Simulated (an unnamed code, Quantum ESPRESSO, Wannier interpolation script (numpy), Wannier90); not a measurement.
# Spin Hall response of 1T OsFCl monolayer

Wanted: a Wannier model of 1T OsFCl monolayer with spin–orbit coupling and its spin Hall conductivity.

Main program and level: unnamed code; PBE with U = 2 eV on Os, plane waves, spinors with spin–orbit coupling; Wannier interpolation.

## (1) Set-up

The cell holds 3 atoms: 1 Os, 1 F and 1 Cl. Cell: a = 3.066 Å, b = 3.066 Å, c = 15.530 Å, α = 90.0°, β = 90.0°, γ = 120.0°. own sheet built from covalent radii, 13 A of vacuum; start for a relaxation. Vacuum lies along c.

 

## (2) Coarse relaxation

The built sheet is only a guess, so atoms and in-plane cell are relaxed first, cheaply: no spin–orbit coupling and a coarse mesh. The height of the cell is held.

input.yaml reads:

```yaml
crystal:
  lattice:
    - [3.06642, 0.0, 0.0]
    - [-1.53321, 2.655598, 0.0]
    - [0.0, 0.0, 15.53]
  atoms:
    - { symbol: Os, position: [0.0, 0.0, 0.51592454], spin: 2.0 }
    - { symbol: F, position: [0.33333333, 0.66666667, 0.57351805] }
    - { symbol: Cl, position: [0.66666667, 0.33333333, 0.41055741] }
magnetization:
  spin_polarized: true
kpoints:
  mp_grid: { grid: [6, 6, 1] }
scf:
  occupations: { method: fermi_dirac, width: 0.05 }
  max_iter: 100
  lower_state_search: "off"
hamiltonian:
  xc: pbe
  hubbard: { sites: [{ species: Os, l: d, u_eff: 1.5 }] }
  pseudopotentials: { kind: paw, paw: { folder: soft_1 } }
relax:
  adjacent_minimum: "off"
  f_tol: 0.05
  max_steps: 40
  cell: { fix: [c, alpha, beta] }
```

Started as:

```console
$ dft run input.yaml --threads 4 --pin off --max-ram 10240MiB --backend cpu --events-out ev --progress --plain --runs-dir out
```

Numbers of over 12 decimals in the logs are rounded to 6 here.

What it wrote:

```text
Os: projections on atomic orbitals take those of the free atom [Kr 4d10 4f14] 5s2 5p6 5d6 6s2, of charge +0.00 (hamiltonian.pseudopotentials.projection_atoms); the dataset's partial waves leave at most 7.8e-5 of an orbital's norm unspanned inside its sphere
[...]
F+E_penalty+E_count = -13270.37412111 eV   max|allowed force component| = 2.770e-2 eV/Å   (the final SCF, on the basis selected at the relaxed cell)
  cell:  # Å, volume = 165.2090 Å³
    - [3.504821, 0, 0]
    - [-1.752410, 3.035264, 0]
    - [0, 0, 15.53]
  atoms:
    - { symbol: Os, position: [-9.458894229544706e-18, 0, 0.501356] }
    - { symbol: F, position: [0.333333, 0.666667, 0.567380] }
    - { symbol: Cl, position: [0.666667, 0.333333, 0.431264] }
[key lines of the parts left out:]
SCF converged after 8 iterations
Magnetization: 0.0000 μB (15.0000 up, 15.0000 down)
Free energy (F): -13270.374121 eV
Fermi energy:    0.160937 eV
P = ⅓ Tr σ = 0.0117 GPa (0.117 kbar)
```

Elapsed: 36 s, on 4 threads of Arm Neoverse N1, shared host; peak memory 0.44 GiB.

Relaxation path:

```tsv
step	energy less that of the first step (eV)	largest force component (eV/Å)	pressure (GPa)	volume (Å³)
1	0.0000	4.5826	10.64	126.46
2	-0.9971	2.2566	2.33	139.13
3	-1.3774	2.1357	-0.43	152.49
4	-1.7564	0.3152	-1.26	164.19
5	-1.7698	0.3005	-0.09	159.82
6	-1.7750	0.0877	-0.07	160.57
7	-1.7757	0.0107	-0.10	161.24
8*	-1.8588	0.0062	0.58	161.24
9	-1.8677	0.1479	0.02	165.16
10	-1.8682	0.0278	0.01	165.21
11*	-1.8697	0.0277	0.01	165.21
```

Relaxation steps marked * repeat the geometry before them on a plane-wave basis chosen anew for their cell, so energy and pressure can jump there.

The run keeps the 6 symmetry operations that it works with, so distortions that break them were not tested.

```tsv
cell as run	before	after	change
a (Å)	3.066	3.505	+14.3 %
b (Å)	3.066	3.505	+14.3 %
```

The atoms that moved most (Å, along periodic axes as changes of fractional coordinates times the final cell, across vacuum about the mean position):

```tsv
atom	dx	dy	dz	length
Cl3	0.000	0.000	0.322	0.322
Os1	0.000	0.000	-0.226	0.226
F2	0.000	0.000	-0.095	0.095
```

Final coordinates:

```
Os F Cl
1.0
     3.50482    0.00000    0.00000
    -1.75241    3.03526    0.00000
     0.00000    0.00000   15.53000
Os F Cl
1 1 1
Direct
  0.00000 0.00000 0.50136
  0.33333 0.66667 0.56738
  0.66667 0.33333 0.43126
```

## (3) Relaxation

A finer mesh and a tighter force limit carry the relaxation on; a new start also renews the basis for the changed cell.

input.yaml, the sections that differ from step 2:

```yaml
crystal:
  lattice:
    - [3.5048208806, 0.0, 0.0]
    - [-1.7524104403, 3.0352639183, 0.0]
    - [0.0, 0.0, 15.53]
  atoms:
    - { symbol: Os, position: [0.0, 0.0, 0.5013558338], spin: 2.0 }
    - { symbol: F, position: [0.3333333333, 0.6666666667, 0.5673800499] }
    - { symbol: Cl, position: [0.6666666667, 0.3333333333, 0.4312641163] }
kpoints:
  mp_grid: { grid: [8, 8, 1] }
relax:
  adjacent_minimum: "off"
  f_tol: 0.01
  max_steps: 60
  cell: { fix: [c, alpha, beta] }
# magnetization, scf, hamiltonian: as in step 2
```

What it wrote:

```text
[...]
Crystal: 3 atoms, lattice volume = 165.209 Å³
Basis set: ecut = 420 eV, 3225 PW (Γ), exchange–correlation on 48×48×216 points (8 copies of the dense FFT grid, shifted against one another)
Bands: 20, of which v1, the nominal top of the filled ones, is band 15 counted from 1 (14 counted from 0)
Symmetry: 6 space group operations
[...]
Occupation matrices written to <dir>
--- Relaxed structure (2 steps of the walk, 2 accepted, 1 SCFs on fresh bases) ---
[...]
cell:  # Å, volume = 165.2455 Å³
    - [3.505208, 0, 0]
    - [-1.752604, 3.035599, 0]
    - [0, 0, 15.53]
  atoms:
    - { symbol: Os, position: [0, 0, 0.501424] }
    - { symbol: F, position: [0.333333, 0.666667, 0.567321] }
    - { symbol: Cl, position: [0.666667, 0.333333, 0.431255] }
[key lines of the parts left out:]
SCF converged after 6 iterations
Magnetization: 0.0000 μB (15.0000 up, 15.0000 down)
Free energy (F): -13270.374098 eV
Fermi energy:    0.157141 eV
P = ⅓ Tr σ = 0.0050 GPa (0.050 kbar)
```

Elapsed: 14 s, on 4 threads; peak memory 0.45 GiB.

Little changed from the start: no atom moved by 0.005 Å and no cell edge by 0.1 %.

The relaxations use PAW potentials, the runs below norm-conserving ones.

## (4) Self-consistent run

Without spin–orbit coupling the anomalous Hall conductivity of a collinear magnet vanishes, so the run uses two-component states. It also sets the energy scale for the windows of the Wannier step. With the coupling on, the direction of the moments lowers the symmetry and decides which components may be finite. A path through the zone is solved too, as a test for the model.

Starting order: parallel moments, majority spin along (0.00, 0.00, 1.00).

input.yaml reads:

```yaml
crystal:
  lattice:
    - [3.5052081607, 0.0, 0.0]
    - [-1.7526040803, 3.0355993127, 0.0]
    - [0.0, 0.0, 15.53]
  atoms:
    - { symbol: Os, position: [0.0, 0.0, 0.5014244783], spin: 2.0, spin_axis: [0.0, 0.0, 1.0] }
    - { symbol: F, position: [0.3333333333, 0.6666666667, 0.567320954] }
    - { symbol: Cl, position: [0.6666666667, 0.3333333333, 0.4312545677] }
kpoints:
  mp_grid: { grid: [7, 7, 1] }
  band_path:
    path:
      - [0.0, 0.0, 0.0]
      - [0.5, 0.0, 0.0]
      - [0.3333333333, 0.3333333333, 0.0]
      - [0.0, 0.0, 0.0]
    npoints: 15
scf:
  occupations: { method: fermi_dirac, width: 0.05 }
  n_extra_bands: 8
  max_iter: 120
  lower_state_search: "off"
hamiltonian:
  xc: pbe
  pseudopotentials: { kind: nc_fr }
  hubbard: { sites: [{ species: Os, l: d, u_eff: 2.0 }], double_counting: fll }
magnetization:
  noncollinear: true
  spin_orbit: true
basis:
  ecutwfc: 910.0
output:
  write_bands: true
  eigenvalues: true
checkpoint:
  write: ck
```

What it wrote:

```text
Warning: basis.ecutwfc = 910 eV is below the records' recommended 1142.878222 eV, and the density's cutoff is lower with it unless basis.ecutrho_ratio is high enough to keep the records' density cutoff: compare with a run at a higher cutoff
[...]
Crystal: 3 atoms, lattice volume = 165.246 Å³
Basis set: ecut = 910 eV, 10319 PW (Γ)
Bands: 38, of which v1, the nominal top of the filled ones, is band 30 counted from 1 (29 counted from 0)
Symmetry: 3 space group operations + 3 with time reversal
[...]
k-points: 12 of 49 (time reversal used)
Projection manifold: j_resolved (fully-relativistic pseudo-atomic orbitals)
[...]
Starting moments: Σ|m| = 2 μB on 1 of 3 sites
[...]
SCF iter   1: F=—  HF=-3871.340437 eV  |F-HF|=—  |Δ(HF+E_count)|=         —  Δρ=5.49e-2  dr2=3.06e0  dr2_m=1.17e0  ethr=3.10e-3  |M|=4.14e-1 ∫|m|=7.26e-1 μB  |m|>n=1.8e-1 m-floor=1.8e-1 τ_xc=0.0e0 mc-row=1.8e-1  β_m=0.30  ⟨swp⟩=16.1  Hψ=3635  notcnv=0  defer=5
[...]
SCF iter  21: F=-3872.428445 eV  HF=-3872.428445 eV  |F-HF|=4.24e-10  |Δ(HF+E_count)|=   2.26e-9  Δρ=4.02e-7  dr2=4.93e-10  dr2_m=1.52e-11  ethr=8.98e-12  |M|=2.58e-7 ∫|m|=5.79e-6 μB  |m|>n=3.2e-3 m-floor=3.2e-3 τ_xc=4.7e-11 mc-row=3.2e-3  ⟨swp⟩=1.4  Hψ=1591  notcnv=0
[...]
SCF 1 converged in 21 iterations: F = -3872.428445 eV  dr2 = 4.93e-10
NSCF: frozen V_eff on 46 k-points
SCF converged after 21 iterations
Magnetization: |M| = 0.0000 μB,  M = (+0.0000, -0.0000, +0.0000) μB
Absolute magnetization: 0.0000 μB (∫|m|)
  site 0: m = (+0.0000, +0.0000, -0.0000) μB, |m| = 0.0000 μB  (R = 0.94 Å)
  site 1: m = (-0.0000, -0.0000, -0.0000) μB, |m| = 0.0000 μB  (R = 0.94 Å)
  site 2: m = (+0.0000, +0.0000, -0.0000) μB, |m| = 0.0000 μB  (R = 0.95 Å)
Free energy (F): -3872.428445 eV
[...]
Internal energy: -3872.428445 eV  (E = F + TS)
E sigma→0 (E₀):  -3872.428445 eV
Fermi energy:    0.205681 eV
[...]
--- Hubbard shell moments (per corrected site; Tr N, ν in electrons; μ in μ_B) ---
  shell 0: Tr N=6.8880  μ_S=(+0.0000, -0.0000, +0.0000)  μ_L=(-0.0000, +0.0000, -0.0000)  μ=(-0.0000, +0.0000, -0.0000)  ν=0.3019 along (+0.000, +0.000, +1.000)
--- Band table (eV; the first three rows and the last of 12) ---
  k-point 0: bands = [... 26 lower, -2.2863, -2.2863, -0.9227, -0.9227, 2.1805, 2.1805, 2.1978, 2.1978, ... 4 higher]
  k-point 1: bands = [... 26 lower, -2.1249, -2.0767, -0.9813, -0.7625, 1.6678, 1.7994, 2.2726, 2.3568, ... 4 higher]
  k-point 2: bands = [... 26 lower, -1.8244, -1.8153, -1.1439, -0.8690, 1.2247, 1.5328, 2.1851, 2.2920, ... 4 higher]
  k-point 11: bands = [... 26 lower, -1.9479, -1.4590, -1.2352, -1.0585, 1.1827, 1.4960, 2.1687, 2.4379, ... 4 higher]
Occupation matrices written to <dir>
```

It took 2.3 min on 4 threads; peak memory 2.3 GiB.

Numbers from this step:

```yaml
fermi_energy: 0.2057 eV
gap_the_smaller_of_mesh_and_path: 1.914 eV
magnetization: 0 μB
```

The spin moment about the atom, smooth weight 0.5 Å wide vanishes on all atoms.

The moments are lost.

The cutoff lies under the one recommended for these potentials, to save time; total energies need not be converged at it.

## (5) Topological invariants

The run restarts from the converged density, follows the filled states over planes of the zone, and reads parities where the symmetry of the state allows it.

Edit input.yaml of step 4 so:

```diff
@@ -11,9 +11,2 @@
   mp_grid: { grid: [7, 7, 1] }
-  band_path:
-    path:
-      - [0.0, 0.0, 0.0]
-      - [0.5, 0.0, 0.0]
-      - [0.3333333333, 0.3333333333, 0.0]
-      - [0.0, 0.0, 0.0]
-    npoints: 15
 scf:
@@ -32,6 +25,5 @@
   ecutwfc: 910.0
+checkpoint:
+  read: ck
 output:
-  write_bands: true
-  eigenvalues: true
-checkpoint:
-  write: ck
+  topological_invariants: true
```

What it wrote:

```text
[...]
Crystal: 3 atoms, lattice volume = 165.246 Å³
Basis set: ecut = 910 eV, 10319 PW (Γ)
Bands: 38, of which v1, the nominal top of the filled ones, is band 30 counted from 1 (29 counted from 0)
Symmetry: 3 space group operations + 3 with time reversal
[...]
k-points: 12 of 49 (time reversal used)
[...]
the run has no time-reversal symmetry; each plane has a Chern number C
  bands 30 and 31 are separated throughout the plane, as estimated from the states at the SCF's k-points
  smallest direct gap kept (no minimum is searched for): 2.0824 eV, known to 1.5e-3 eV, at k = (0.2395, 0.7605, 0.0000) in reciprocal vectors
  plane       C
  k3 = 0      0
[key lines of the parts left out:]
Converged-ψ floor refinement (derivative, response, wavefunction or occupation consumer): ⟨swp⟩=9.4  Hψ=2230  notcnv=0
SCF converged after 3 iterations
Magnetization: |M| = 0.0000 μB,  M = (+0.0000, +0.0000, +0.0000) μB
Free energy (F): -3872.428445 eV
Fermi energy:    0.205627 eV
```

Run time: 2.1 min. Hardware: 4 threads; peak memory 1.9 GiB.

Planes of the zone:

```tsv
normal	place	result
b3	centre	Chern number 0
```

All planes carry Chern number 0, so the filled bands give no quantised Hall current.

## (6) Overlaps and projections

Hall sums need up to millions of k-points, far too many to solve directly. Wannier functions carry the Hamiltonian from a coarse mesh to any point. States in the frozen window are kept exactly on the mesh, and the wide outer window gives the s and p orbitals states to project on.

Trial orbitals: Os 6s, Os 5d, F 2s, F 2p, Cl 3s and Cl 3p (28 spinor functions). The windows are counted from the Fermi energy of the run before: outer to 10.1 eV above it, frozen to 2.0 eV.

Edit input.yaml of step 5 so:

```diff
@@ -27,3 +27,14 @@
   read: ck
+  post_process_only: true
 output:
-  topological_invariants: true
+  wannier:
+    kmesh: [5, 5, 1]
+    projections:
+      - { species: Os, l: s, shell: 6 }
+      - { species: Os, l: d, shell: 5 }
+      - { species: F, l: s, shell: 2 }
+      - { species: F, l: p, shell: 2 }
+      - { species: Cl, l: s, shell: 3 }
+      - { species: Cl, l: p, shell: 3 }
+    seedname: w
+    disentanglement: { window: [-24.66, 10.34], frozen_window: [-24.66, 2.2] }
```

What it wrote:

```text
[...]
davidson cushion auto → off  (block headroom 8 ≥ Hubbard manifold empty extent 4; pin scf.eigensolver.cushion to override)
Crystal: 3 atoms, lattice volume = 165.246 Å³
Basis set: ecut = 910 eV, 10319 PW (Γ)
Bands: 38, of which v1, the nominal top of the filled ones, is band 30 counted from 1 (29 counted from 0)
Symmetry: 3 space group operations + 3 with time reversal
[...]
k-points: 12 of 49 (time reversal used)
Projection manifold: j_resolved (fully-relativistic pseudo-atomic orbitals)
[...]
SCF 1: post-processed at a frozen density
[...]
WARN: eigensolver did not converge (k=6): 1 band(s) unlocked after 2 eigensolves, warm-restarted (20 sweeps on the last) at ethr=2.34e-12 eV (storage-precision floor; scheduled 1.00e-12 eV) (lowest unlocked band 37, counted from 0; max residual 6.82e-6 eV among the unlocked bands, 6.82e-6 eV over every band; other slots of this pass that fall short are told together in one closing line; warning suppressed until the next SCF loop or pass starts)
the Wannier pass solved 9 of the 25 points of its mesh, and has the states at the others by symmetry: states obtained by the crystal's operations at points that were solved too leave a residual of 1.71e-13 eV (read by the count's bands and the next), within 1.11e-5 eV
[...]
post-processed at a frozen density (a non-self-consistent diagonalisation pass)
Frozen density: held to its close (this run's Kohn–Sham map moves it by 1.002 times the closing residual that it is held to, a close tighter than 2.5e-8 e/Å³ being held as that figure; up to 4 times is held)
Magnetization: |M| = 0.0000 μB,  M = (+0.0000, -0.0000, +0.0000) μB
Absolute magnetization: 0.0000 μB (∫|m|)
  site 0: m = (+0.0000, +0.0000, -0.0000) μB, |m| = 0.0000 μB  (R = 0.94 Å)
  site 1: m = (-0.0000, -0.0000, -0.0000) μB, |m| = 0.0000 μB  (R = 0.94 Å)
  site 2: m = (+0.0000, +0.0000, -0.0000) μB, |m| = 0.0000 μB  (R = 0.95 Å)
Free energy (F): -3872.428445 eV
[...]
Internal energy: -3872.428445 eV  (E = F + TS)
E sigma→0 (E₀):  -3872.428445 eV
Fermi energy:    0.205681 eV
[...]
--- Hubbard shell moments (per corrected site; Tr N, ν in electrons; μ in μ_B) ---
  shell 0: Tr N=6.8880  μ_S=(+0.0000, +0.0000, +0.0000)  μ_L=(-0.0000, +0.0000, -0.0000)  μ=(-0.0000, +0.0000, -0.0000)  ν=0.3019 along (+0.000, -0.000, +1.000)
--- Band table (eV; the first three rows and the last of 12) ---
  k-point 0: bands = [... 26 lower, -2.2863, -2.2863, -0.9227, -0.9227, 2.1805, 2.1805, 2.1978, 2.1978, ... 4 higher]
  k-point 1: bands = [... 26 lower, -2.1249, -2.0767, -0.9813, -0.7625, 1.6678, 1.7994, 2.2726, 2.3568, ... 4 higher]
  k-point 2: bands = [... 26 lower, -1.8244, -1.8153, -1.1439, -0.8690, 1.2247, 1.5328, 2.1851, 2.2920, ... 4 higher]
  k-point 11: bands = [... 26 lower, -1.9479, -1.4590, -1.2352, -1.0585, 1.1827, 1.4960, 2.1687, 2.4379, ... 4 higher]
```

Elapsed: 1.9 min, on 4 threads; peak memory 1.7 GiB.

The run warns that some states missed the solver's threshold; the test on the path below shows whether that reached the model.

The run wrote the overlaps, projections and energies for the next step.

[end of part 1 of 2]

[Logs and program files are shortened in this print: banners, set-up blocks, solver, clock and traceback lines can be left out without a mark of their own.]

[Logs are printed without paths, hosts, clocks, repeated set-up lines and the standing remarks that a program may print on its own settings, such as how far it seeks lower states.]

[Hosts, paths, dates, database ids (printed as entryN), source tags and the programs' standing remarks are cut or masked in the printed files.]

[Where a cell is said to come from a database of computed structures, the database is the Materials Project.]

[Lattice constants of own cells that a recipe calls measured were typed without a cited source.]

[This study's Quantum ESPRESSO runs used version 7.5.]
